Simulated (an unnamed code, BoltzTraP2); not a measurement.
# LiTlF2 (invented, CuAu-ordered zincblende type): band edges, effective masses and transport, part 2 of 3

Wanted: the gap, valleys, effective masses and constant-relaxation-time transport of LiTlF2 (invented, CuAu-ordered zincblende type).

unnamed code; DFT PBEsol, scalar-relativistic, plane waves, PAW.

So far, gap on the ground-state mesh (eV): step 2 (a first look on a coarse mesh) 0.952; step 3 (relaxing cell and atoms) 1.47.

### Step 4. Relaxation

Band edges move by tens of meV for each per cent of volume, so cell and ions are relaxed before anything is read from the bands.

Contents of input.yaml:

```yaml
crystal:
  lattice:
    - [3.468323879, 0.0, 0.0]
    - [0.0, 3.468323879, 0.0]
    - [0.0, 0.0, 5.4874775803]
  atoms:
    - { symbol: Li, position: [0.0, 0.0, 0.0] }
    - { symbol: Tl, position: [0.5, 0.5, 0.5] }
    - { symbol: F, position: [0.0, 0.5, 0.1584282117] }
    - { symbol: F, position: [0.5, 0.0, 0.8415717883] }
kpoints:
  mp_grid: { grid: [8, 8, 6] }
hamiltonian:
  xc: pbesol
scf:
  occupations: { method: gaussian, width: 0.02 }
output:
  forces: true
  stress: true
  eigenvalues: true
  write_density: true
  write_potential: true
  elf: true
  volumetric_format: npy
relax:
  adjacent_minimum: "off"
  f_tol: 0.005
  max_steps: 80
  cell: { stress_tol: 0.05 }
```

Started as:

```sh
$ dft run input.yaml --threads 2 --pin off --max-ram 5120MiB --backend cpu --events-out ev --progress --plain --runs-dir out
```

Numbers of over 12 decimals in the logs are rounded to 6 here.

Output:

```text
[...]
Crystal: 4 atoms, lattice volume = 66.010 Å³
Basis set: ecut = 420 eV, 1279 PW (Γ), exchange–correlation on 48×48×80 points (8 copies of the dense FFT grid, shifted against one another)
Bands: 19, of which v1, the nominal top of the filled ones, is band 15 counted from 1 (14 counted from 0)
Symmetry: 8 space group operations
[...]
k-points: 60 of 384 (time reversal used)
[...]
SCF iter   1: F=—  HF=-13102.648704 eV  |F-HF|=—  |Δ(HF+E_count)|=         —  Δρ=1.23e-2  dr2=6.72e-2  ethr=1.77e-3  ⟨swp⟩=6.3  Hψ=5298  notcnv=0
[...]
SCF iter   6: F=-13102.632464 eV  HF=-13102.632464 eV  |F-HF|=8.94e-9  |Δ(HF+E_count)|=   9.19e-7  Δρ=2.78e-6  dr2=3.46e-9  ethr=3.33e-10  ⟨swp⟩=8.8  Hψ=7385  notcnv=0
SCF 1 converged in 6 iterations: F = -13102.632464 eV  dr2 = 3.46e-9
[...]
relax step   1: F+E_penalty+E_count = -13102.63246387 eV  Δ(F+E_penalty+E_count) = +0.000e0 eV  max|allowed force component| = 2.080e-2 eV/Å  Δτ_max = 0.0000 Å  P = -0.011 GPa  Ω = 66.010 Å³  (6 SCF iters, dr2 threshold 1.00e-7 eV, accepted)
Crystal: 4 atoms, lattice volume = 65.969 Å³
[...]
SCF iter   5: F=-13102.633575 eV  HF=-13102.633575 eV  |F-HF|=3.76e-9  |Δ(HF+E_count)|=   2.06e-7  Δρ=5.87e-6  dr2=5.28e-9  ethr=6.65e-10  ⟨swp⟩=8.2  Hψ=7139  notcnv=0
SCF 2 converged in 5 iterations: F = -13102.633575 eV  dr2 = 5.28e-9
relax step   2: F+E_penalty+E_count = -13102.63357474 eV  Δ(F+E_penalty+E_count) = -1.111e-3 eV  max|allowed force component| = 1.351e-2 eV/Å  Δτ_max = 0.0052 Å  P = +0.000 GPa  Ω = 65.969 Å³  energy of the carried Pulay correction = +1.048e-4 eV  (5 SCF iters, dr2 threshold 2.00e-7 eV, accepted)
Crystal: 4 atoms, lattice volume = 65.878 Å³
Basis set: ecut = 420 eV, 1287 PW (Γ), exchange–correlation on 48×48×80 points (8 copies of the dense FFT grid, shifted against one another)
[...]
SCF iter   6: F=-13102.635202 eV  HF=-13102.635202 eV  |F-HF|=6.58e-10  |Δ(HF+E_count)|=   5.88e-8  Δρ=1.49e-6  dr2=8.83e-10  ethr=2.26e-10  ⟨swp⟩=5.1  Hψ=6457  notcnv=0
SCF 3 converged in 6 iterations: F = -13102.635202 eV  dr2 = 8.83e-10
relax step   3: F+E_penalty+E_count = -13102.63520238 eV  Δ(F+E_penalty+E_count) = -1.628e-3 eV  max|allowed force component| = 1.742e-4 eV/Å  Δτ_max = 0.0168 Å  P = -0.061 GPa  Ω = 65.878 Å³  energy of the carried Pulay correction = +3.352e-4 eV  (6 SCF iters, dr2 threshold 1.44e-7 eV, accepted)
[...]
relax step   4: F+E_penalty+E_count = -13102.63537403 eV  Δ(F+E_penalty+E_count) = -1.716e-4 eV  max|allowed force component| = 5.119e-3 eV/Å  Δτ_max = 0.0017 Å  P = +0.005 GPa  Ω = 65.828 Å³  energy of the carried Pulay correction = +4.620e-4 eV  (5 SCF iters, dr2 threshold 3.24e-8 eV, accepted)
[...]
relax step   5: F+E_penalty+E_count = -13102.63534896 eV  Δ(F+E_penalty+E_count) = +2.507e-5 eV  max|allowed force component| = 4.225e-4 eV/Å  Δτ_max = 0.0005 Å  P = -0.013 GPa  Ω = 65.840 Å³  energy of the carried Pulay correction = +4.327e-4 eV  (5 SCF iters, dr2 threshold 1.64e-9 eV, accepted)
[...]
relax step   6: F+E_penalty+E_count = -13102.63581554 eV  Δ(F+E_penalty+E_count) = -4.666e-4 eV  max|allowed force component| = 6.965e-4 eV/Å  Δτ_max = 0.0000 Å  P = -0.006 GPa  Ω = 65.840 Å³  stress off target by 1.29e-1 GPa  SCF on the basis re-selected at this cell (its energy is not comparable with the rows above)  (6 SCF iters)
[...]
relax step   7: F+E_penalty+E_count = -13102.63635350 eV  Δ(F+E_penalty+E_count) = -5.380e-4 eV  max|allowed force component| = 2.425e-4 eV/Å  Δτ_max = 0.0040 Å  P = +0.006 GPa  Ω = 65.749 Å³  energy of the carried Pulay correction = +2.460e-4 eV  (5 SCF iters, dr2 threshold 4.15e-8 eV, accepted)
[...]
relax step   8: F+E_penalty+E_count = -13102.63613485 eV  Δ(F+E_penalty+E_count) = +2.187e-4 eV  max|allowed force component| = 2.481e-4 eV/Å  Δτ_max = 0.0000 Å  P = -0.000 GPa  Ω = 65.749 Å³  stress off target by 6.34e-2 GPa  SCF on the basis re-selected at this cell (its energy is not comparable with the rows above)  (5 SCF iters)
[...]
relax step   9: F+E_penalty+E_count = -13102.63632668 eV  Δ(F+E_penalty+E_count) = -1.918e-4 eV  max|allowed force component| = 1.751e-4 eV/Å  Δτ_max = 0.0024 Å  P = +0.001 GPa  Ω = 65.701 Å³  energy of the carried Pulay correction = +1.275e-4 eV  (5 SCF iters, dr2 threshold 1.01e-8 eV, accepted)
[...]
SCF iter   5: F=-13102.636249 eV  HF=-13102.636249 eV  |F-HF|=0.00e0  |Δ(HF+E_count)|=  2.95e-10  Δρ=1.52e-7  dr2=3.10e-12  ethr=1.00e-12  ⟨swp⟩=5.0  Hψ=4538  notcnv=0
SCF 10 converged in 5 iterations: F = -13102.636249 eV  dr2 = 3.10e-12
relax step  10: F+E_penalty+E_count = -13102.63624857 eV  Δ(F+E_penalty+E_count) = +7.811e-5 eV  max|allowed force component| = 1.683e-4 eV/Å  Δτ_max = 0.0000 Å  P = -0.001 GPa  Ω = 65.701 Å³  stress off target by 1.84e-2 GPa  SCF on the basis re-selected at this cell (its energy is not comparable with the rows above)  (5 SCF iters)
[...]
SCF converged after 5 iterations
Free energy (F): -13102.636249 eV
[...]
Internal energy: -13102.636249 eV  (E = F + TS)
E sigma→0 (E₀):  -13102.636249 eV
Fermi energy:    4.887749 eV
[...]
--- Forces (eV/Å), atoms counted from 1 ---
  atom   1  Li    -0.00000000     0.00000000     0.00000000
  atom   2  Tl     0.00000000    -0.00000000    -0.00000000
  atom   3  F     -0.00000000     0.00000000    -0.00016834
  atom   4  F     -0.00000000     0.00000000     0.00016834
  max |Σ_I F_I| component: 2.62e-16 eV/Å
--- Stress (GPa, compression-positive) ---
       -0.009990       0.000000       0.000000
        0.000000      -0.009990      -0.000000
        0.000000      -0.000000       0.018370
  P = ⅓ Tr σ = -0.0005 GPa (-0.005 kbar)
--- Band table (eV; the first three rows and the last of 60) ---
  k-point 0: bands = [... 11 lower, 0.9275, 1.6777, 1.6777, 1.8441, 8.3204, 11.8855, 12.7662, 12.7662]
  k-point 1: bands = [... 11 lower, 0.8363, 1.6515, 1.6515, 2.0823, 8.0044, 12.1049, 12.7528, 12.7528]
  k-point 2: bands = [... 11 lower, 0.8942, 1.5935, 1.5935, 2.5156, 7.4126, 12.4596, 12.7264, 12.7264]
  k-point 59: bands = [... 11 lower, 0.7426, 0.7426, 0.8444, 4.2403, 7.3150, 7.3150, 11.3928, 12.5472]
--- Relaxed structure (7 steps of the walk, 7 accepted, 3 SCFs on fresh bases) ---
[...]
cell:  # Å, volume = 65.7014 Å³
    - [3.410957, 0, -7.576154706003552e-18]
    - [0, 3.410957, 0]
    - [-1.1986763792678323e-17, 0, 5.647053]
  atoms:
    - { symbol: Li, position: [0, 0, 0] }
    - { symbol: Tl, position: [0.500000, 0.500000, 0.500000] }
    - { symbol: F, position: [-2.0958315431938245e-19, 0.500000, 0.163201] }
    - { symbol: F, position: [0.500000, 0, 0.836799] }
```

Run time: 33 s. Hardware: 2 threads of Intel Xeon Platinum 8375C at 2.90GHz (Ice Lake), shared host; peak memory 0.49 GiB; 64 s of CPU time.

Step by step:

```tsv
step	energy less that of the first step (eV)	largest force component (eV/Å)	pressure (GPa)	volume (Å³)
1	0.0000	0.0208	-0.01	66.01
2	-0.0011	0.0135	0.00	65.97
3	-0.0027	0.0002	-0.06	65.88
4	-0.0029	0.0051	0.01	65.83
5	-0.0029	0.0004	-0.01	65.84
6*	-0.0034	0.0007	-0.01	65.84
7	-0.0039	0.0002	0.01	65.75
8*	-0.0037	0.0002	0.00	65.75
9	-0.0039	0.0002	0.00	65.70
10*	-0.0038	0.0002	0.00	65.70
```

Relaxation steps marked * repeat the geometry before them on a plane-wave basis chosen anew for their cell, so energy and pressure can jump there.

The run keeps the 8 symmetry operations that it works with, so distortions that break them were not tested.

```tsv
conventional cell, symmetrised	before	after	change
a (Å)	3.468	3.411	-1.7 %
b (Å)	3.468	3.411	-1.7 %
c (Å)	5.487	5.647	+2.9 %
volume (Å³/atom)	16.50	16.43	-0.5 %
```

The atoms that moved most (Å, as changes of fractional coordinates times the final cell):

```tsv
atom	dx	dy	dz	length
F4	0.000	0.000	-0.027	0.027
F3	0.000	0.000	0.027	0.027
```

The relaxed structure:

```cif
data_structure
_symmetry_space_group_name_H-M 'P 1'
_symmetry_Int_Tables_number 1
_cell_length_a 3.4110
_cell_length_b 3.4110
_cell_length_c 5.6471
_cell_angle_alpha 90.000
_cell_angle_beta 90.000
_cell_angle_gamma 90.000
_cell_volume 65.70
loop_
_atom_site_label
_atom_site_type_symbol
_atom_site_fract_x
_atom_site_fract_y
_atom_site_fract_z
_atom_site_occupancy
Li1 Li 0.00000 0.00000 0.00000 1
Tl2 Tl 0.50000 0.50000 0.50000 1
F3 F 0.00000 0.50000 0.16320 1
F4 F 0.50000 0.00000 0.83680 1
```

This step gave:

- free energy: -13102.6362 eV
- pressure: -5.37e-4 GPa
- energy per atom: -3275.6591 eV
- volume per atom: 16.43 Å³
- gap on the ground-state mesh: 1.295 eV
- direct gap on the ground-state mesh: 2.265 eV

ELF in the ac plane at fractional y = 0.500, with atoms of Tl and F within 0.2 Å of it. It is the smooth field of the valence electrons, not physical close to the nuclei.

Ten even steps from '0' (0.00) to '9' (0.80), each cell a mean:
```
44210000000124
11000000000001
00000000000000
00000000000000
00000000000000
00012222221100
01233444443320
01345555554431
12455543455432
12455310135542
12454101024542
12354101014432
11244200134421
11134432344211
22113455543112
76411244421247
99841122212589
89973101014899
68995100026997
68995200026998
99985100025899
99863000014799
87631000001468
```
Columns run along a (3.4 Å), rows up along c (5.6 Å). Atoms in or near the plane, at fractional coordinates: Tl at (0.50, 0.50), F at (0.00, 0.16).

Electrostatic potential energy in the ac plane at fractional y = 0.500, with atoms of Tl and F within 0.2 Å of it. With pseudopotentials it is smooth inside the atoms' cores, unlike the true potential.

Ten even steps from '0' (-41 eV) to '9' (11 eV), each cell a mean:
```
99999999999999
99999999999999
99999999999999
99999999999999
99999999999999
99999988899999
99998877788999
99887644567899
99875200125789
98862000003788
98851000002688
88851001002688
98862000003689
99874100025789
99987533357899
99998877788999
45899988899975
02599999999841
00389999999720
00389999999730
13699999999952
67999999999987
99999999999999
```
Columns run along a (3.4 Å; values clipped at the 3rd and 97th percentile), rows up along c (5.6 Å). Atoms in or near the plane, at fractional coordinates: Tl at (0.50, 0.50), F at (0.00, 0.16).

Valence density in the ac plane at fractional y = 0.500, with atoms of Tl and F within 0.2 Å of it. It is the smooth field of the valence electrons, not physical close to the nuclei.

Ten steps, logarithmic in the rise over the least value, from '0' (0 e/Å³) to '9' (12 e/Å³), each cell a mean:
```
11000000000001
00000000000000
00000000000000
00000000000000
00000000000000
00000111110000
00011223221100
00123444432110
01134566654211
11235678765321
11246789875321
11246789875321
11235788765321
11234567654211
22223455543222
43222233322233
66432111112346
88632110112468
99742100012579
99742000012579
87531000002467
55321000001245
32210000000123
```
Columns run along a (3.4 Å), rows up along c (5.6 Å). Atoms in or near the plane, at fractional coordinates: Tl at (0.50, 0.50), F at (0.00, 0.16).

### Step 5. Tighter thresholds

The runs that follow take small differences, which need a base closer to rest than an ordinary relaxation gives.

Contents of input.yaml:

```yaml
crystal:
  lattice:
    - [3.4109569079, 0.0, 0.0]
    - [0.0, 3.4109569079, 0.0]
    - [0.0, 0.0, 5.6470533782]
  atoms:
    - { symbol: Li, position: [0.0, 0.0, 0.0] }
    - { symbol: Tl, position: [0.5, 0.5, 0.5] }
    - { symbol: F, position: [0.0, 0.5, 0.1632007895] }
    - { symbol: F, position: [0.5, 0.0, 0.8367992105] }
kpoints:
  mp_grid: { grid: [8, 8, 6] }
hamiltonian:
  xc: pbesol
scf:
  occupations: { method: fixed }
output:
  forces: true
  stress: true
  eigenvalues: true
relax:
  adjacent_minimum: "off"
  f_tol: 0.001
  max_steps: 60
  cell: { stress_tol: 0.01 }
```

Output:

```text
[...]
Crystal: 4 atoms, lattice volume = 65.701 Å³
Basis set: ecut = 420 eV, 1295 PW (Γ), exchange–correlation on 48×48×80 points (8 copies of the dense FFT grid, shifted against one another)
Bands: 19, of which v1, the nominal top of the filled ones, is band 15 counted from 1 (14 counted from 0)
Symmetry: 8 space group operations
[...]
k-points: 60 of 384 (time reversal used)
[...]
--- Relaxed structure (3 steps of the walk, 3 accepted, 1 SCFs on fresh bases) ---
[...]
cell:  # Å, volume = 65.6848 Å³
    - [3.408970, 0.0, 0]
    - [0.0, 3.408970, 0.0]
    - [0, 0.0, 5.652212]
  atoms:
    - { symbol: Li, position: [0, 0.0, 0.0] }
    - { symbol: Tl, position: [0.5, 0.5, 0.5] }
    - { symbol: F, position: [0, 0.5, 0.163331] }
    - { symbol: F, position: [0.5, 0.0, 0.836669] }
[key lines of the parts left out:]
SCF converged after 5 iterations
Free energy (F): -13102.636258 eV
Fermi energy:    4.244039 eV
P = ⅓ Tr σ = 0.0010 GPa (0.010 kbar)
```

Elapsed: 16 s, on 2 threads; peak memory 0.47 GiB.

Little changed from the start: no atom moved by 0.005 Å and no cell edge by 0.1 %.

Numbers from this step:

* free energy: -13102.6363 eV
* pressure: 0.001049 GPa
* volume per atom: 16.42 Å³
* gap on the ground-state mesh: 1.289 eV
* direct gap on the ground-state mesh: 2.261 eV

### Step 6. Bands over the whole zone

Transport needs the bands over the whole zone. They are solved at fixed density on 18×18×10 points, with empty bands.

Contents of input.yaml:

```yaml
crystal:
  lattice:
    - [3.4089695521, 0.0, 0.0]
    - [0.0, 3.4089695521, 0.0]
    - [0.0, 0.0, 5.6522116213]
  atoms:
    - { symbol: Li, position: [0.0, 0.0, 0.0] }
    - { symbol: Tl, position: [0.5, 0.5, 0.5] }
    - { symbol: F, position: [0.0, 0.5, 0.1633309012] }
    - { symbol: F, position: [0.5, 0.0, 0.8366690988] }
kpoints:
  mp_grid: { grid: [8, 8, 6] }
  band_path:
    path:
      - [[0.0, 0.0, 0.0], [0.0, 0.5, 0.0], [0.5, 0.5, 0.0], [0.0, 0.0, 0.0], [0.0, 0.0, 0.5], [0.0, 0.5, 0.5], [0.5, 0.5, 0.5], [0.0, 0.0, 0.5]]
      - [[0.0, 0.5, 0.0], [0.0, 0.5, 0.5]]
      - [[0.5, 0.5, 0.0], [0.5, 0.5, 0.5]]
    npoints: 8
hamiltonian:
  xc: pbesol
scf:
  occupations: { method: gaussian, width: 0.01 }
  n_extra_bands: 10
output:
  eigenvalues: true
  boltztrap: { nscf_kmesh: [18, 18, 10] }
checkpoint:
  read: start.run
  write: ck
  compress: false
  write_wavefunctions: false
  write_every: 100000
```

Output:

```text
Warning: checkpoint.read: basis.xc_grid differs: saved 2, current 1 (points along each axis for each point of the dense box; where the key is left out runs that use forces, runs that use the stress, dielectric runs by a finite field, finite-displacement phonons, runs of phonons.displacement_patterns under a GGA or a meta-GGA, phonons by method: dfpt, dielectric runs by the response, runs on support functions, runs on [...]
[...]
Crystal: 4 atoms, lattice volume = 65.685 Å³
Basis set: ecut = 420 eV, 1295 PW (Γ)
Bands: 25, of which v1, the nominal top of the filled ones, is band 15 counted from 1 (14 counted from 0)
Symmetry: 8 space group operations
[...]
k-points: 60 of 384 (time reversal used)
[...]
SCF iter   1: F=—  HF=-13102.636331 eV  |F-HF|=—  |Δ(HF+E_count)|=         —  Δρ=1.41e-6  dr2=8.90e-10  ethr=1.21e-7  ⟨swp⟩=3.3  Hψ=11669  notcnv=0
eigensolver tolerance schedule: the retry pair's looser diagonalisation over-reported the residual by 40847.46 of it (diagonalisation noise at an unbounded share of the residual, at the tolerance the schedule requests for it); recorded, not acted on — ethr = c·dr2/N_el stays at c = 1.0e-1
[...]
SCF iter   2: F=-13102.636331 eV  HF=-13102.636331 eV  |F-HF|=1.81e-9  |Δ(HF+E_count)|=   1.01e-8  Δρ=9.06e-7  dr2=2.68e-10  ethr=2.97e-12  ⟨swp⟩=4.6  Hψ=4893  notcnv=0
SCF 1 converged in 2 iterations: F = -13102.636331 eV  dr2 = 2.68e-10
[...]
NSCF: frozen V_eff on 75 k-points
[...]
SCF converged after 2 iterations
Free energy (F): -13102.636331 eV
[...]
Internal energy: -13102.636331 eV  (E = F + TS)
E sigma→0 (E₀):  -13102.636331 eV
Fermi energy:    4.888369 eV
[...]
--- Band table (eV; the first three rows and the last of 60) ---
  k-point 0: bands = [... 11 lower, 0.9292, 1.6804, 1.6804, 1.8457, 8.3194, 11.8815, 12.7756, 12.7756, ... 6 higher]
  k-point 1: bands = [... 11 lower, 0.8412, 1.6542, 1.6542, 2.0837, 8.0041, 12.1016, 12.7624, 12.7624, ... 6 higher]
  k-point 2: bands = [... 11 lower, 0.8989, 1.5964, 1.5964, 2.5161, 7.4136, 12.4585, 12.7363, 12.7363, ... 6 higher]
  k-point 59: bands = [... 11 lower, 0.7451, 0.7451, 0.8448, 4.2441, 7.3131, 7.3131, 11.3991, 12.5540, ... 6 higher]
```

Elapsed: 19 s, on 2 threads; peak memory 0.55 GiB; 37 s of CPU time.

The electronic bands at the labelled points (eV, zero at the Fermi level of the run; v1 is the highest filled band, c1 the lowest empty one):

```tsv
point	v4	v3	v2	v1	c1	c2	c3
Γ	-3.96	-3.21	-3.21	-3.04	3.43	6.99	7.89
halfway	-3.96	-3.70	-3.25	-2.29	3.14	4.64	7.71
X	-4.11	-3.81	-3.31	-1.62	0.64	5.66	8.15
halfway	-4.16	-3.87	-3.57	-1.45	1.16	4.96	6.84
M	-4.02	-4.02	-3.79	-0.89	1.96	1.96	6.63
halfway	-4.07	-3.75	-3.40	-2.00	3.73	3.98	5.92
Γ	-3.96	-3.21	-3.21	-3.04	3.43	6.99	7.89
halfway	-4.02	-3.26	-3.26	-2.59	2.82	7.40	7.86
Z	-3.96	-3.33	-3.33	-2.15	2.23	7.71	7.83
halfway	-3.89	-3.69	-3.31	-2.17	3.17	3.70	8.64
R	-3.74	-3.64	-3.30	-2.16	0.72	5.09	7.91
halfway	-4.10	-3.68	-3.56	-1.51	1.41	5.04	6.49
A	-4.14	-4.14	-4.04	-0.64	2.42	2.42	6.51
halfway	-3.96	-3.88	-3.33	-1.96	3.77	4.08	5.13
Z	-3.96	-3.33	-3.33	-2.15	2.23	7.71	7.83
jump to X	-4.11	-3.81	-3.31	-1.62	0.64	5.66	8.15
halfway	-3.81	-3.81	-3.31	-1.85	0.68	5.33	8.02
R	-3.74	-3.64	-3.30	-2.16	0.72	5.09	7.91
jump to M	-4.02	-4.02	-3.79	-0.89	1.96	1.96	6.63
halfway	-4.08	-4.08	-4.05	-0.76	2.18	2.18	6.57
A	-4.14	-4.14	-4.04	-0.64	2.42	2.42	6.51
```

The electronic bands as a text plot (rows in eV, shown from -7.2 to 5.1 only):

```
    4.9 |  ++     +        +         +  ++  +       ++      +
    4.4 |                                    +
    3.8 |  +       +      +++         ++            +
    3.3 |++ +            +   +++      +       +    + +
    2.8 |           +   +       ++  ++         + ++   +
    2.3 |            + ++         ++   +      ++++     ++     +++
    1.8 |           +++                      +               +
    1.3 |    +    ++                        +
    0.7 |     ++++                      ++++             ++++
    0.2 |
   -0.3 |
   -0.8 |            **                       ****           ****
   -1.3 |         ***  **                   **    *
   -1.8 |    *****       **                *       **    ***
   -2.3 |  **              **    **********          ****   *
   -2.9 |**                  ****
   -3.4 |**********      ********************     ***********
   -3.9 |********************************************************
   -4.4 |**********************  *******    ***************  ****
   -4.9 |    ***                        ***** ****        *** ***
   -5.4 |        ********                   **    *          *
   -6.0 |    ****        **              ***       *     ****
   -6.5 |   *              *           **           *
   -7.0 |***                ***********              ****
         Γ     X     M         Γ   Z     R      A       Z|X R|M A
```

On this path the gap is indirect, 1.29 eV, with the valence top at A and the conduction bottom at X. The least direct gap is 2.26 eV.

[end of part 2 of 3]

[Launcher and loader lines and one remark on files are left out of these logs.]

[Logs are printed without paths, hosts, clocks, repeated set-up lines and the standing remarks that a program may print on its own settings, such as how far it seeks lower states.]

[Hosts, paths, dates, database ids (printed as entryN), source tags and the programs' standing remarks are cut or masked in the printed files.]
